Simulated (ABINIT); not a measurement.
Records of electronic-structure calculations.

SrSiS3 (Pm-3m): zone-centre phonons. The structure is cubic, space group Pm-3m (No. 221). Conventional cell: a = 4.577 Å, b = 4.577 Å, c = 4.577 Å, α = 90.00°, β = 90.00°, γ = 90.00°. Nearest to Sr lie 12 S at 3.24 Å and 8 Si at 3.96 Å. Nearest to Si lie 6 S at 2.29 Å and 8 Sr at 3.96 Å. S has 2 Si at 2.29 Å and 4 Sr at 3.24 Å nearest. Farther neighbours and most contacts between anions are not listed. The calculation used DFT LDA, scalar-relativistic, plane waves, PseudoDojo norm-conserving pseudopotentials in ABINIT 10.8.3, with cutoff 28 Ha, 6×6×6 k-mesh, nonlocal form Legendre, Gaussian occupations, smearing width 0.01 Ha, q point (0, 0, 0), tolvrs 1.00e-10 in one of its runs. The space group after relaxation is Pm-3m and the volume per atom is 19.2 Å³. The highest optical zone-centre mode (no LO-TO term) is 296.9 cm⁻¹, the lowest optical zone-centre mode is -120.0 cm⁻¹ and for “imaginary optical modes at the zone centre (no q mesh in this session)” the answer is yes. At the LDA level the optical modes of SrSiS3 (Pm-3m) at the zone centre run from 120i to 297 cm⁻¹, so the structure is a saddle point, with 3 modes beyond 10i cm⁻¹ there. These are harmonic frequencies at zero temperature: anharmonic shifts and linewidths and thermal expansion are left out. The structure was built from a prototype and need not be the compound's stable phase. In a metal the frequencies hang on the k mesh and the smearing, most of all near Kohn anomalies.

Measured cost of this study's runs, whether or not they are used above (ABINIT, LDA, SrSiS3, 5 atoms), on shared hosts:

| run | k-mesh | cutoff | hardware | runs | wall time |
| --- | --- | --- | --- | --- | --- |
| single point | 4×4×4 | 28 Ha | 4 MPI ranks of Arm Neoverse V1 | 1 | 12 s |
| relax cell and atoms | 4×4×4 | 29 Ha | 4 MPI ranks of Arm Neoverse V1 | 2 | 24 to 79 s each |
| relax cell and atoms | 6×6×6 | 35 Ha | 4 MPI ranks of Arm Neoverse V1 | 1 | 1.8 min |
| single point | 6×6×6 | 28 Ha | 4 MPI ranks of Arm Neoverse V1 | 1 | 32 s |
| zone-centre linear response | 6×6×6 | 28 Ha | 4 MPI ranks of Arm Neoverse V1 | 1 | 4.4 min |
| zone-centre analysis | 6×6×6 | 28 Ha | 1 thread of Arm Neoverse V1 | 1 | 0.52 s |

Each time is that of one step. Some steps read the files of earlier runs, which need not all be listed here.

[Hosts, paths, dates, database ids (printed as entryN), source tags and the programs' standing remarks are cut or masked in the printed files.]
